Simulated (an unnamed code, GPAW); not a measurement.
**STM contrast on 2H-WSeTe monolayer**

Wanted: filled- and empty-state images of 2H-WSeTe monolayer, with its work function.

Calculated with GPAW 26.7.0 and the unnamed code; unnamed-code plane waves; layer without images along its normal, relaxation of atoms and in-plane cell, in the first sound run; inputs show where later runs differ.

**1. Set-up**

The cell holds 3 atoms: 1 Te, 1 W and 1 Se. Its edges and angles: a = 3.435 Å, b = 3.435 Å, c = 21.858 Å, α = 90.0°, β = 90.0°, γ = 120.0°. Vacuum lies along c.

**2. Relaxing the atoms**

Forces are removed first; all later runs use this geometry.

input.yaml

```yaml
crystal:
  lattice:
    - [3.435, 0.0, 0.0]
    - [-1.7175, 2.974797262, 0.0]
    - [0.0, 0.0, 21.8575467564]
  atoms:
    - { symbol: Te, position: [0.3333333333, 0.6666666667, 0.411757097] }
    - { symbol: W, position: [0.0, 0.0, 0.5059091631] }
    - { symbol: Se, position: [0.3333333333, 0.6666666667, 0.588242903] }
  periodic: [true, true, false]
kpoints:
  mp_grid: { grid: [9, 9, 1] }
hamiltonian:
  xc: pbe
scf:
  occupations: { method: fermi_dirac, width: 0.05 }
relax:
  f_tol: 0.01
  max_steps: 90
  cell: {}
```

Command:

```console
$ dft run input.yaml --threads 4 --pin off --max-ram 8192MiB --backend cpu --events-out ev --progress --plain --runs-dir out
```

Numbers of over 12 decimals in the logs are rounded to 6 here.

Log:

```text
Warning: crystal.periodic: the lattice vector that does not repeat stood 0.000° off the slab's normal, 21.858 Å along it as the deck builds it. The run solves the slab on a vector along the normal, 31.515 Å long, with every atom where it was (on the deck's vector they left 18.00 Å outside them, and the widest stretch free of ions among them is 2.06 Å). A fractional position that the run reports is one of the run's ce [...]
crystal.periodic: the lattice vector that does not repeat stood 0.000° off the slab's normal, 21.858 Å along it as the deck builds it. The run solves the slab on a vector along the normal, 31.515 Å long, with every atom where it was (on the deck's vector they left 18.00 Å outside them, and the widest stretch free of ions among them is 2.06 Å). A fractional position that the run reports is one of the run's cell, which [...]
Engine: dft, x86_64-unknown-linux-gnu
Pseudopotentials: kind: paw
Pseudopotential: Te, paw, valence charge 16, recommended cutoff 420 eV (normal), Te.paw
Pseudopotential: W, paw, valence charge 14, recommended cutoff 420 eV (normal), W.paw
Pseudopotential: Se, paw, valence charge 16, recommended cutoff 420 eV (normal), Se.paw
Functional definition: PBE
  parameter kappa = 0.804
  parameter beta = 0.066725
  exchange = pbe_x(kappa = kappa, mu = beta*pi^2/3)
  correlation = pbe_c(beta = beta)
Crystal: 3 atoms, lattice volume = 322.035 Å³
Basis set: ecut = 420 eV, 6273 PW (Γ), exchange–correlation on 48×48×432 points (8 copies of the dense FFT grid, shifted against one another)
Bands: 28, of which v1, the nominal top of the filled ones, is band 23 counted from 1 (22 counted from 0)
Symmetry: 6 space group operations
Space group: P3m1 (ITA 156), of the structure as read, at distance tolerance 6.9e-5 Å
k-points: 12 of 81 (time reversal used)
Non-local potential: Te, projectors of the file, l = 0: 2, l = 1: 2, l = 2: 2, l = 3: 2
Non-local potential: W, projectors of the file, l = 0: 3, l = 1: 2, l = 2: 2, l = 3: 1
Non-local potential: Se, projectors of the file, l = 0: 2, l = 1: 2, l = 2: 3, l = 3: 1
PAW form: soft (Blöchl's): semilocal exchange-correlation on the pseudo side does not see the compensation charge
PAW one-centre angular grid: Te, 590 points (default); XC on 64 Gauss nodes
PAW one-centre angular grid: W, 590 points (default); XC on 64 Gauss nodes
PAW one-centre angular grid: Se, 590 points (default); XC on 64 Gauss nodes
Initial density: superposition of atomic densities (neutral atoms: chi_scale 0, normalization atom), corrected by the library's trained network
Initial wavefunctions: pseudopotential atomic-orbital guess
Functional: x = pbe(κ = 0.804, μ = 0.219515), c = pbe(β = 0.066725)
SCF iter   1: F=—  HF=-22834.281444 eV  |F-HF|=—  |Δ(HF+E_count)|=         —  Δρ=2.37e-3  dr2=3.01e-2  ethr=1.77e-3  ⟨swp⟩=13.3  Hψ=2294  notcnv=0
preconditioner: auto → Resta (q_TF=auto, 1.973 Å⁻¹)  ε∞=2.4  [insulator: Δε(μ)=1.105 eV  Ē_g=7.470 eV  σ=0.050 eV  W_gap=1.00  n_scr=18 (ndim 8)  ℏωp=8.8 eV  f_vac=0.752  D(μ)=0.00/eV (n_scr^D=0)  ε∞_Penn≈2.4  vacuum switching on, ρ_ref=4.0e-3 e/Å³]
SCF iter   2: F=—  HF=-22834.289961 eV  |F-HF|=—  |Δ(HF+E_count)|=   8.52e-3  Δρ=1.74e-3  dr2=7.86e-2  ethr=6.55e-5  ⟨swp⟩=3.4  Hψ=808  notcnv=0  defer=2
SCF iter   3: F=—  HF=-22834.286767 eV  |F-HF|=—  |Δ(HF+E_count)|=   3.19e-3  Δρ=1.11e-3  dr2=2.27e-2  ethr=6.55e-5  ⟨swp⟩=2.8  Hψ=512  notcnv=0  defer=2
SCF iter   4: F=—  HF=-22834.287052 eV  |F-HF|=—  |Δ(HF+E_count)|=   2.85e-4  Δρ=7.88e-4  dr2=6.16e-3  ethr=4.93e-5  ⟨swp⟩=2.6  Hψ=458  notcnv=0  defer=2
SCF iter   5: F=—  HF=-22834.286672 eV  |F-HF|=—  |Δ(HF+E_count)|=   3.79e-4  Δρ=1.87e-4  dr2=1.70e-4  ethr=1.34e-5  ⟨swp⟩=2.8  Hψ=454  notcnv=0  defer=2
SCF iter   6: F=—  HF=-22834.286713 eV  |F-HF|=—  |Δ(HF+E_count)|=   4.07e-5  Δρ=7.86e-5  dr2=3.11e-5  ethr=3.69e-7  ⟨swp⟩=3.8  Hψ=738  notcnv=0  defer=2
SCF iter   7: F=—  HF=-22834.286712 eV  |F-HF|=—  |Δ(HF+E_count)|=   1.57e-6  Δρ=2.16e-5  dr2=1.92e-6  ethr=6.77e-8  ⟨swp⟩=2.2  Hψ=439  notcnv=0  defer=2
SCF iter   8: F=—  HF=-22834.286713 eV  |F-HF|=—  |Δ(HF+E_count)|=   1.69e-6  Δρ=5.44e-6  dr2=1.85e-7  ethr=4.18e-9  ⟨swp⟩=3.4  Hψ=628  notcnv=0  defer=2
SCF iter   9: F=-22834.286713 eV  HF=-22834.286713 eV  |F-HF|=1.00e-9  |Δ(HF+E_count)|=   1.54e-7  Δρ=1.12e-6  dr2=7.90e-9  ethr=2.17e-10  ⟨swp⟩=7.6  Hψ=1487  notcnv=0
SCF 1 converged in 9 iterations: F = -22834.286713 eV  dr2 = 7.90e-9
  greatest PAW one-centre occupation: 1.000 electrons in one spin orbital (limit 2), on the Se atom at site 2 (counted from 0), in its partial waves of l = 2
relax step   1: F+E_penalty+E_count = -22834.28671343 eV  Δ(F+E_penalty+E_count) = +0.000e0 eV  max|allowed force component| = 2.240e0 eV/Å  Δτ_max = 0.0000 Å  P = -4.313 N/m  Ω = 322.035 Å³  fix = [c, alpha, beta]  reactions: c -0.000 N/m  (9 SCF iters, dr2 threshold 1.00e-7 eV, accepted)
Crystal: 3 atoms, lattice volume = 319.490 Å³
Basis set: ecut = 420 eV, 6225 PW (Γ), exchange–correlation on 48×48×432 points (8 copies of the dense FFT grid, shifted against one another)
Initial density: handed on by an earlier stage of this run
Initial wavefunctions: those handed on with the density
iter 1 solved again at ethr=6.92e-4 eV; its pass at ethr=3.10e-3 eV (dr2=3.18e-1 eV) is discarded
SCF iter   1: F=—  HF=-22834.744973 eV  |F-HF|=—  |Δ(HF+E_count)|=         —  Δρ=7.16e-3  dr2=3.19e-1  ethr=6.92e-4  ⟨swp⟩=1.9  Hψ=2461  notcnv=0
preconditioner: auto → Resta (q_TF=auto, 1.975 Å⁻¹)  ε∞=2.2  [insulator: Δε(μ)=1.264 eV  Ē_g=8.074 eV  σ=0.050 eV  W_gap=1.00  n_scr=18 (ndim 8)  ℏωp=8.8 eV  f_vac=0.766  D(μ)=0.00/eV (n_scr^D=0)  ε∞_Penn≈2.2  vacuum switching on, ρ_ref=4.7e-3 e/Å³]
SCF iter   2: F=—  HF=-22834.744758 eV  |F-HF|=—  |Δ(HF+E_count)|=   2.15e-4  Δρ=5.41e-3  dr2=4.00e-1  ethr=6.92e-4  ⟨swp⟩=4.2  Hψ=633  notcnv=0
SCF iter   3: F=—  HF=-22834.699184 eV  |F-HF|=—  |Δ(HF+E_count)|=   4.56e-2  Δρ=2.39e-3  dr2=2.91e-2  ethr=6.92e-4  ⟨swp⟩=3.7  Hψ=631  notcnv=0  defer=3
SCF iter   4: F=—  HF=-22834.698719 eV  |F-HF|=—  |Δ(HF+E_count)|=   4.65e-4  Δρ=1.32e-3  dr2=3.75e-2  ethr=6.32e-5  ⟨swp⟩=3.4  Hψ=625  notcnv=0  defer=3
SCF iter   5: F=—  HF=-22834.695502 eV  |F-HF|=—  |Δ(HF+E_count)|=   3.22e-3  Δρ=3.52e-4  dr2=2.48e-4  ethr=6.32e-5  ⟨swp⟩=3.0  Hψ=528  notcnv=0  defer=3
SCF iter   6: F=—  HF=-22834.695424 eV  |F-HF|=—  |Δ(HF+E_count)|=   7.77e-5  Δρ=1.06e-4  dr2=5.26e-5  ethr=5.40e-7  ⟨swp⟩=4.0  Hψ=677  notcnv=0  defer=3
SCF iter   7: F=—  HF=-22834.695428 eV  |F-HF|=—  |Δ(HF+E_count)|=   4.02e-6  Δρ=1.68e-5  dr2=6.95e-6  ethr=1.14e-7  ⟨swp⟩=3.0  Hψ=520  notcnv=0  defer=3
SCF iter   8: F=—  HF=-22834.695428 eV  |F-HF|=—  |Δ(HF+E_count)|=   3.77e-7  Δρ=5.22e-6  dr2=3.15e-7  ethr=6.52e-10  ⟨swp⟩=6.5  Hψ=1876  notcnv=0
SCF iter   9: F=-22834.695428 eV  HF=-22834.695428 eV  |F-HF|=2.81e-8  |Δ(HF+E_count)|=   9.79e-8  Δρ=1.42e-6  dr2=8.85e-9  ethr=6.52e-10  ⟨swp⟩=5.6  Hψ=1173  notcnv=0
SCF 2 converged in 9 iterations: F = -22834.695428 eV  dr2 = 8.85e-9
relax step   2: F+E_penalty+E_count = -22834.69542810 eV  Δ(F+E_penalty+E_count) = -4.087e-1 eV  max|allowed force component| = 4.891e-1 eV/Å  Δτ_max = 0.1988 Å  P = +1.336 N/m  Ω = 319.490 Å³  energy of the carried Pulay correction = +9.704e-5 eV  fix = [c, alpha, beta]  reactions: c +0.000 N/m  (9 SCF iters, dr2 threshold 3.00e-7 eV, accepted)
Crystal: 3 atoms, lattice volume = 322.753 Å³
Basis set: ecut = 420 eV, 6285 PW (Γ), exchange–correlation on 48×48×432 points (8 copies of the dense FFT grid, shifted against one another)
iter 1 solved again at ethr=2.64e-5 eV; its pass at ethr=3.10e-3 eV (dr2=1.21e-2 eV) is discarded
SCF iter   1: F=—  HF=-22834.707277 eV  |F-HF|=—  |Δ(HF+E_count)|=         —  Δρ=1.11e-3  dr2=1.14e-2  ethr=2.64e-5  ⟨swp⟩=2.8  Hψ=2321  notcnv=0
preconditioner: auto → Resta (q_TF=auto, 1.972 Å⁻¹)  ε∞=2.2  [insulator: Δε(μ)=1.372 eV  Ē_g=8.023 eV  σ=0.050 eV  W_gap=1.00  n_scr=18 (ndim 8)  ℏωp=8.8 eV  f_vac=0.762  D(μ)=0.00/eV (n_scr^D=0)  ε∞_Penn≈2.2  vacuum switching on, ρ_ref=4.7e-3 e/Å³]
SCF iter   2: F=—  HF=-22834.707982 eV  |F-HF|=—  |Δ(HF+E_count)|=   7.05e-4  Δρ=1.09e-3  dr2=2.06e-2  ethr=2.48e-5  ⟨swp⟩=2.8  Hψ=585  notcnv=0
SCF iter   3: F=—  HF=-22834.705812 eV  |F-HF|=—  |Δ(HF+E_count)|=   2.17e-3  Δρ=3.19e-4  dr2=3.95e-4  ethr=2.48e-5  ⟨swp⟩=3.0  Hψ=552  notcnv=0
SCF iter   4: F=—  HF=-22834.705746 eV  |F-HF|=—  |Δ(HF+E_count)|=   6.57e-5  Δρ=1.87e-4  dr2=3.10e-4  ethr=8.58e-7  ⟨swp⟩=3.5  Hψ=665  notcnv=0
SCF iter   5: F=—  HF=-22834.705726 eV  |F-HF|=—  |Δ(HF+E_count)|=   2.02e-5  Δρ=5.26e-5  dr2=7.05e-6  ethr=6.74e-7  ⟨swp⟩=2.5  Hψ=419  notcnv=0
SCF iter   6: F=—  HF=-22834.705704 eV  |F-HF|=—  |Δ(HF+E_count)|=   2.18e-5  Δρ=1.87e-5  dr2=1.12e-6  ethr=1.53e-8  ⟨swp⟩=3.8  Hψ=755  notcnv=0
SCF iter   7: F=-22834.705704 eV  HF=-22834.705705 eV  |F-HF|=1.79e-7  |Δ(HF+E_count)|=   1.35e-7  Δρ=6.24e-6  dr2=2.15e-7  ethr=6.52e-10  ⟨swp⟩=8.1  Hψ=1582  notcnv=0
SCF 3 converged in 7 iterations: F = -22834.705704 eV  dr2 = 2.15e-7
relax step   3: F+E_penalty+E_count = -22834.70570434 eV  Δ(F+E_penalty+E_count) = -1.028e-2 eV  max|allowed force component| = 1.028e-1 eV/Å  Δτ_max = 0.0251 Å  P = -0.258 N/m  Ω = 322.753 Å³  energy of the carried Pulay correction = -2.725e-5 eV  fix = [c, alpha, beta]  reactions: c -0.000 N/m  (7 SCF iters, dr2 threshold 3.00e-7 eV, accepted)
[...]
relax step   4: F+E_penalty+E_count = -22834.70632905 eV  Δ(F+E_penalty+E_count) = -6.247e-4 eV  max|allowed force component| = 2.697e-3 eV/Å  Δτ_max = 0.0059 Å  P = -0.015 N/m  Ω = 322.484 Å³  energy of the carried Pulay correction = -1.706e-5 eV  fix = [c, alpha, beta]  reactions: c -0.000 N/m  (6 SCF iters, dr2 threshold 3.00e-7 eV, accepted)
Initial wavefunctions: pseudopotential atomic-orbital guess (no wavefunctions were taken with the density)
iter 1 solved again at ethr=7.15e-8 eV; its pass at ethr=3.10e-3 eV (dr2=3.29e-5 eV) is discarded
SCF iter   1: F=—  HF=-22834.706149 eV  |F-HF|=—  |Δ(HF+E_count)|=         —  Δρ=1.59e-5  dr2=7.16e-8  ethr=7.15e-8  ⟨swp⟩=6.9  Hψ=4014  notcnv=0
preconditioner: auto → Resta (q_TF=auto, 1.972 Å⁻¹)  ε∞=2.2  [insulator: Δε(μ)=1.350 eV  Ē_g=8.034 eV  σ=0.050 eV  W_gap=1.00  n_scr=18 (ndim 8)  ℏωp=8.8 eV  f_vac=0.763  D(μ)=0.00/eV (n_scr^D=0)  ε∞_Penn≈2.2  vacuum switching on, ρ_ref=4.7e-3 e/Å³]
SCF iter   2: F=—  HF=-22834.706264 eV  |F-HF|=—  |Δ(HF+E_count)|=   1.16e-4  Δρ=8.12e-6  dr2=1.06e-7  ethr=1.56e-10  ⟨swp⟩=4.6  Hψ=961  notcnv=0
SCF iter   3: F=—  HF=-22834.706297 eV  |F-HF|=—  |Δ(HF+E_count)|=   3.26e-5  Δρ=5.63e-6  dr2=4.74e-8  ethr=1.56e-10  ⟨swp⟩=3.2  Hψ=492  notcnv=0
SCF iter   4: F=—  HF=-22834.706328 eV  |F-HF|=—  |Δ(HF+E_count)|=   3.11e-5  Δρ=2.85e-6  dr2=1.78e-8  ethr=1.03e-10  ⟨swp⟩=3.5  Hψ=510  notcnv=0
SCF iter   5: F=—  HF=-22834.706344 eV  |F-HF|=—  |Δ(HF+E_count)|=   1.61e-5  Δρ=6.04e-7  dr2=1.18e-9  ethr=3.86e-11  ⟨swp⟩=3.4  Hψ=503  notcnv=0
SCF iter   6: F=—  HF=-22834.706346 eV  |F-HF|=—  |Δ(HF+E_count)|=   1.68e-6  Δρ=1.50e-7  dr2=1.42e-10  ethr=2.57e-12  ⟨swp⟩=4.5  Hψ=807  notcnv=0
SCF iter   7: F=-22834.706346 eV  HF=-22834.706346 eV  |F-HF|=8.32e-8  |Δ(HF+E_count)|=   4.14e-8  Δρ=7.62e-8  dr2=1.40e-11  ethr=1.00e-12  ⟨swp⟩=10.0  Hψ=2295  notcnv=0
SCF 5 converged in 7 iterations: F = -22834.706346 eV  dr2 = 1.40e-11
relax step   5: F+E_penalty+E_count = -22834.70634603 eV  Δ(F+E_penalty+E_count) = -1.698e-5 eV  max|allowed force component| = 2.689e-3 eV/Å  Δτ_max = 0.0000 Å  P = -0.013 N/m  Ω = 322.484 Å³  fix = [c, alpha, beta]  reactions: c -0.000 N/m  stress off target by 1.32e-2 N/m on what of the cell is left free  SCF on the basis re-selected at this cell (its energy is not comparable with the rows above)  (7 SCF iters)
basis re-selected at this cell: Δ(F+E_penalty+E_count) = -1.698e-5 eV, ΔP = +0.002 N/m vs the last step (what re-selecting the basis moved, of the pressure what is left beyond the Pulay correction that the steps carried, after the strain that the cell walked since its last selection, with what the two solves' SCF thresholds leave and, on support functions, any second-order correction that the steps lacked; it is no m [...]
SCF converged after 7 iterations
Free energy (F): -22834.706346 eV
Harris-Foulkes:  -22834.706346 eV  (|F-HF|=8.32e-8)
Internal energy: -22834.706346 eV  (E = F + TS)
E sigma→0 (E₀):  -22834.706346 eV
Entropy (-TS):   -0.000000 eV (-0.000 meV/atom)
Fermi energy:    -4.254526 eV
--- Per-component energies (eV) ---
  E_band       = -1530.933534
  E_kinetic    = 749.575428
  E_local      = -118415.405575  (includes V_loc(G=0)·N_el)
  E_nonlocal   = -903.949834
  E_hartree    = 58883.783872
  E_xc         = -495.325454
  E_vxc        = -441.030129  (∫ρ·V_xc dr)
  E_paw        = -15137.141908  (= ΣΔE_a)
  E_vpaw       = -287.690321  (= ΣTr[D̂ρ^β])
  E_aug_tail   = -0.000829  (compensation charges beyond the density's cutoff)
  E_ewald      = 52483.757954
  E_smearing   = -0.000000  (= −TS)
  E_closure    = 0.000000  (closes the sum)
  Σ components = -22834.706346   (vs F -22834.706346, Δ=0.00e0)
--- Forces (eV/Å), atoms counted from 1 ---
  atom   1  Te    -0.00000000     0.00000000     0.00268885
  atom   2  W     -0.00000000    -0.00000000    -0.00079079
  atom   3  Se     0.00000000     0.00000000    -0.00189820
  max |Σ_I F_I| component: 1.33e-7 eV/Å
--- 2D stress c σ (N/m, compression-positive) ---
       -0.013249       0.000000       0.000000
        0.000000      -0.013249       0.000000
        0.000000       0.000000      -0.000000
  P = ½ c Tr σ = -0.0132 N/m
--- Relaxed structure (4 steps of the walk, 4 accepted, 1 SCFs on fresh bases) ---
  F+E_penalty+E_count = -22834.70634603 eV   max|allowed force component| = 2.689e-3 eV/Å   (the final SCF, on the basis selected at the relaxed cell)
  cell:  # Å, volume = 322.4843 Å³
    - [3.437397, 0.0, 0]
    - [-1.718699, 2.976873, 0]
    - [0, 0, 31.515094]
  atoms:
    - { symbol: Te, position: [0.333333, 0.666667, 0.291354] }
    - { symbol: W, position: [-1.1508319620887176e-19, -3.700743415524894e-17, 0.350780] }
    - { symbol: Se, position: [0.333333, 0.666667, 0.402302] }
```

It took 14 s on 4 threads of Intel Xeon Platinum 8488C (Sapphire Rapids), shared host; peak memory 0.71 GiB.

Step by step:

| step | energy less that of the first step (eV) | largest force component (eV/Å) | volume (Å³) |
| --- | --- | --- | --- |
| 1 | 0.0000 | 2.2403 | 322.03 |
| 2 | -0.4087 | 0.4891 | 319.49 |
| 3 | -0.4190 | 0.1028 | 322.75 |
| 4 | -0.4196 | 0.0027 | 322.48 |
| 5* | -0.4196 | 0.0027 | 322.48 |

Relaxation steps marked * repeat the geometry before them on a plane-wave basis chosen anew for their cell, so energy and pressure can jump there.

Forces are held to the 6 operations that the run works with; a distortion that breaks them can't arise in this run.

| cell as run | before | after | change |
| --- | --- | --- | --- |
| a (Å) | 3.435 | 3.437 | +0.1 % |
| b (Å) | 3.435 | 3.437 | +0.1 % |

The atoms that moved most (Å, along periodic axes as changes of fractional coordinates times the final cell, across vacuum about the mean position):

| atom | dx | dy | dz | length |
| --- | --- | --- | --- | --- |
| Te1 | 0.000 | 0.000 | 0.182 | 0.182 |
| Se3 | 0.000 | 0.000 | -0.179 | 0.179 |

Final coordinates:

```xyz
3
Lattice="3.4374 0.0000 0.0000 -1.7187 2.9769 0.0000 0.0000 0.0000 31.5151" Properties=species:S:1:pos:R:3
Te    0.0000    1.9846    9.1821
W     0.0000    0.0000   11.0548
Se    0.0000    1.9846   12.6786
```

Numbers from this step:

```yaml
free_energy: -22834.7063 eV
gap_by_band_count: 1.350 eV
symmetry_operations: 6
```

The relaxation lowered the energy of the cell by 0.420 eV.

[end of part 1 of 3]

[Logs are printed without paths, hosts, clocks, repeated set-up lines and the standing remarks that a program may print on its own settings, such as how far it seeks lower states.]

[Hosts, paths, dates, database ids (printed as entryN), source tags and the programs' standing remarks are cut or masked in the printed files.]
